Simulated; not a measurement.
## Be4Bi2O (built on the sites of a database entry of Ca4Bi2O), mode at q = (-0.5, -0.5, -0.5) of 443.1i cm⁻¹, pattern of space group no. 11: energy from the parent against largest atomic shift, fitted and tested on a withheld row

System: Be4Bi2O (built on the sites of a database entry of Ca4Bi2O), mode at q = (-0.5, -0.5, -0.5) of 443.1i cm⁻¹, pattern of space group no. 11, 8 Be, 4 Bi and 2 O in the cell. Cell as run: a = 4.151, b = 4.151, c = 11.965 Å, angles 90.0, 90.0, 90.0°, 14 atoms. From the study “What Be4Bi2O (built on the sites of a database entry of Ca4Bi2O) distorts into”.

Method: DFT PBEsol, scalar-relativistic, plane waves, PAW. Settings shared by all rows: cutoff 420 eV, Methfessel-Paxton occupations, smearing width 0.2 eV. Each path keeps the symmetry of its pattern, so a lower phase may lie along a pattern not tried. The q mesh stands for a supercell only 8.3 Å across, so branches between the solved wavevectors are rough. Spin-orbit coupling is left out, which can matter for the heavy elements here. A phonon run warned that its eigensolver left some bands unconverged in a pass. The starting cell was built on a prototype and not taken from a measurement, so the phase need not exist.

Results; the value marked ? is withheld:

```csv
largest atomic shift (Å),energy from the parent (meV/atom)
0,0.00
0.04,?
0.08,-6.21
0.14,-17.64
0.22,-36.11
0.32,-45.48
0.45,43.26
```

Choose a law, fit it, and give the withheld energy from the parent (largest atomic shift = 0.04 Å).

**Law.** Measured from the parent, where it is zero, the energy is expanded in even powers of the amplitude, as for a mode whose two signs are alike. In symbols, E = c2 u² + c4 u⁴ + c6 u⁶, with energy from the parent in meV/atom.

**Fit.** Least squares on 5 rows gives c2 = -990.055, c4 = 4708.71 and c6 = 6100.56.

```csv
largest atomic shift (Å),computed,fit,computed − fit
0.08,-6.21,-6.142,-0.068
0.14,-17.64,-17.550,-0.090
0.22,-36.11,-36.197,0.087
0.32,-45.48,-45.457,-0.023
0.45,43.26,43.258,0.002
```

The quadratic term is negative, so the parent is unstable along this mode; the fit's minimum lies at u = 0.299 Å, 46.5 meV/atom down.

**Prediction.** At largest atomic shift = 0.04 Å the law predicts -1.572 meV/atom. The computed value is -1.60 meV/atom, 0.028 below the prediction. The row lies between zero, where the law vanishes, and the first fitted row, so this is an interpolation. The miss is smaller than the rms residual of the fit, 0.064.

Measured cost of this study's runs, whether or not they are used above (PBEsol, Be4Bi2O, cutoff 420 eV), all on 8 threads of AMD EPYC 7R43 (Zen 3), shared host:

| run | atoms | k-mesh | q-mesh | runs | wall time |
| --- | --- | --- | --- | --- | --- |
| SCF | 7 | 8×8×8 | – | 1 | 2.2 s |
| cell relaxation | 7 | 8×8×8 | – | 1 | 14 s |
| cell relaxation | 7 | 12×12×12 | – | 2 | 18 to 20 s each |
| DFPT phonons | 7 | 12×12×12 | – | 1 | 2.1 min |
| DFPT phonons | 7 | 12×12×12 | 2×2×2 | 1 | 13 min |
| SCF | 14 | 8×8×4 | – | 21 | 4 to 12 s each |
| cell relaxation | 14 | 8×8×4 | – | 2 | 1.9 to 2.1 min each |

[Logs are printed without paths, hosts, clocks, repeated set-up lines and the standing remarks that a program may print on its own settings, such as how far it seeks lower states.]

[Hosts, paths, dates, database ids (printed as entryN), source tags and the programs' standing remarks are cut or masked in the printed files.]
